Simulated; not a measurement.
Entries from a set of simulations; values are calculated unless marked as measured.

```xyz
3
Lattice="4.616 0.000 0.000 -2.308 3.997 0.000 0.000 0.000 3.241" Properties=species:S:1:pos:R:3 pbc="T T T" subject="Tc of ScAlIn in the AlB2 type from its phonons" method="DFT PBEsol, scalar-relativistic, plane waves, PAW; PAW set soft_1" program="unnamed code" settings_of_one_run="cutoff 420 eV, 6×6×9 k-mesh, Methfessel-Paxton occupations, smearing width 0.2 eV, 12×12×12 scattering mesh, 3×3×3 q-mesh, PAW set soft 1" cost="9 runs, 17 min in all on 4 threads of Arm Neoverse V2, shared host (the runs of this entry)" notes="The structure was built from a prototype and need not be the compound’s stable phase. The structure is a hand-built model. By the run’s own test λ is not converged in the fine mesh: it moves by 2 % between the two finest, and by up to 33 % in the other runs. The run’s transport test calls it not converged in the mesh; ρ(300 K) moves by 10 % in the component that moves most. The compound is a prototype filled by a generator; whether it can be made, and whether it orders so, was not tested. μ* is a typed number, phonons are harmonic, and spin fluctuations are left out; at μ* = 0.13 McMillan’s formula turns 1 % in λ into about 15 % in Tc." meshes="q 3×3×3, k 6×6×9, scattering 12×12×12" coupling_constant_lambda="0.302" log_mean_phonon_energy_omega_log="15.1 meV" allen_dynes_tc_at_mu_star_0p1="0.0911 K" allen_dynes_tc_at_mu_star_0p13="0.0153 K" anisotropic_eliashberg_tc_at_mu_star_0p1="0.12 K"
Sc    0.000    0.000    0.000
Al    0.000    2.665    1.621
In    2.308    1.332    1.621
```

[Logs are printed without paths, hosts, clocks, repeated set-up lines and the standing remarks that a program may print on its own settings, such as how far it seeks lower states.]

[Hosts, paths, dates, database ids (printed as entryN), source tags and the programs' standing remarks are cut or masked in the printed files.]
